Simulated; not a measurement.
# Calculated records

### The stack of 2H-MoTe2 under 1T-HgBrI, upper layer turned by 180° between two gates

The cell holds 6 atoms: 2 Te, 1 Mo, 1 I, 1 Hg and 1 Br. Its edges and angles: a = 3.690 Å, b = 3.690 Å, c = 50.514 Å, α = 90.0°, β = 90.0°, γ = 120.0°. Regions: layer 1: 2H-MoTe2, 3 atoms (2 Te and 1 Mo); layer 2: 1T-HgBrI, 3 atoms (1 I, 1 Hg and 1 Br). Vacuum lies along c.

| Property | Result |
| --- | --- |
| method | plane-wave DFT, LDA, built-in PAW (and 1 further level or step) |
| program | unnamed code |
| settings of one run | cutoff 420 eV, 36×36×1 k-mesh, Fermi-Dirac occupations, smearing width 0.05 eV, 2 layers, stack of 2H-MoTe2 under 1T-HgBrI, upper layer turned by 180°, gates two, alike, added electrons 0, PAW set soft 2, distance from the layer to a gate 5 Å |
| cost | 12 runs, 31 min in all on 4 threads of Intel Xeon Platinum 8124M at 3.00GHz (Skylake/Cascade Lake), shared host (the runs of this entry) |
| notes | This run has no spin polarisation, although Mo can carry a moment. The program’s warnings: xc potential rough in thin density. Spin-orbit coupling is left out, which matters for the bands of elements this heavy. |
| gap with uncharged gates | 0.389 eV |
| gate voltage at 10×10¹³ holes per cm² | -3.95 V |
| gate voltage at 10×10¹³ electrons per cm² | +3.79 V |
| total capacitance near 6.5×10¹³ holes per cm² | 4.24 µF/cm² |

Putting 10×10¹³ holes per cm² on the layer takes -3.95 V on the gates; how far the Fermi level moves against the bands is taken for single layers without spin and with an even electron count alone. Between the first holes and the first electrons the voltage runs over 1.01 V: the drop across the plates for that charge, plus the way of the Fermi level through the region of the 0.39 eV gap. The zero of the voltage lies where the smearing puts the uncharged Fermi level.

[Hosts, paths, dates, database ids (printed as entryN), source tags and the programs' standing remarks are cut or masked in the printed files.]

[Maps of the electrostatic potential energy from the program leave out the sawtooth potential of an applied field or a dipole correction, so their vacuum need not be flat; planar profiles and work functions include it.]
